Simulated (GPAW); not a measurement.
RuBr2 (1T monolayer), treated twice.

The cell holds 3 atoms: 1 Ru and 2 Br. Its edges and angles: a = 3.688 Å, b = 3.688 Å, c = 14.200 Å, α = 90.0°, β = 90.0°, γ = 120.0°. Vacuum lies along c.

```
Ru Br
1.0
     3.68790    0.00000    0.00000
    -1.84395    3.19382    0.00000
     0.00000    0.00000   14.20000
Ru Br
1 2
Direct
  0.00000 0.00000 0.50000
  0.33333 0.66667 0.59027
  0.66667 0.33333 0.40973
```

The structure was relaxed with LDA. The runs that relaxed it are not among those shown.

The first (GPAW, one-shot HSE06 on LDA, PAW, 9×9×1 mesh, static) moved the gap on the mesh from 1.02 eV to 2.57 eV.

What gap does the second give (GPAW, G0W0 on LDA, extrapolated in the cutoff, PAW, 9×9×1 mesh, screening to 80 eV, full frequency, Hilbert transform)?

2.19 eV, that is −0.39 eV from the first. The hybrid holds a fixed share of exchange, while G0W0 computes the screening of this system.

These stock PAW sets were not made for GW; the filled d or f shell of Br lies in the frozen core, which bears on start and correction.

In the G0W0, extrapolated in the cutoff run levels were corrected at 2 k points alone, so a gap called «on the mesh» is the least over those, and an edge elsewhere would be missed.

Wall times in the study that this comes from, which may hold more runs than are used here (GPAW, RuBr2, 3 atoms, k-mesh 9×9×1, cutoff 450 eV), all on 8 MPI ranks of Arm Neoverse V2, shared host:

| run | level | bands | screening cutoff | frequencies | wall time |
| --- | --- | --- | --- | --- | --- |
| SCF | LDA | – | – | – | 6.1 s |
| states at fixed density | LDA | 281 | – | – | 2.1 min |
| hybrid levels | HSE06 on LDA | – | – | – | 3.6 s |
| G0W0 | LDA | – | 80 eV | full frequency | 7.1 min |

Each time is that of one step. Some steps read the files of earlier runs, which need not all be listed here.

[Paths, hosts, dates, memory and timing lines, banners, echoed tables and standing remarks are left out of the program output.]

[Logs are printed without paths, hosts, clocks, repeated set-up lines and the standing remarks that a program may print on its own settings, such as how far it seeks lower states.]

[Runs of the session that timed out or met a known fault of the program may be left out.]

[Hosts, paths, dates, database ids (printed as entryN), source tags and the programs' standing remarks are cut or masked in the printed files.]
